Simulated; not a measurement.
## Work function of V(110): what the settings cost and change

The cell holds 7 atoms: 7 V. Cell: a = 2.615 Å, b = 2.615 Å, c = 30.813 Å, α = 90.0°, β = 90.0°, γ = 70.5°. Vacuum lies along c.

| Property | Result |
| --- | --- |
| method | plane-wave DFT, PBE, built-in PAW |
| program | unnamed code |
| settings of one run | metal V, face 110, setting cutoff 200 eV |
| cost | 13 runs, 32 min in all on 2 threads of Arm Neoverse N1, shared host (the runs of this entry) |
| notes | The program’s warnings: cutoff below recommended, model core unresolved on the dense grid and vacuum density over bound. Against the finest mesh, 24 points along a, the coarser ones are off by +0.04 (3), +0.02 (5) and +0.00 (11) eV. The program marks the value as in doubt in “cutoff 200 eV”. The ladder’s slabs use the tabulated experimental lattice constant (two decimals; a low-temperature value for the alkali metals). The main runs have no spin polarisation; a magnetic state could lie lower and would change these results. |
| work function, cutoff 200 eV | 4.986 eV |
| work function, cutoff 420 eV | 4.775 eV |
| work function, cutoff 600 eV | 4.775 eV |
| work function, fermi_dirac smearing 0.3 eV | 4.660 eV |

The run at the highest cutoff gives 4.77 eV, and the settings tried spread the value from 4.66 to 4.99 eV. Against 600 eV, a cutoff of 200 eV is off by +0.211 eV.

[Hosts, paths, dates, database ids (printed as entryN), source tags and the programs' standing remarks are cut or masked in the printed files.]

[Maps of the electrostatic potential energy from the program leave out the sawtooth potential of an applied field or a dipole correction, so their vacuum need not be flat; planar profiles and work functions include it.]
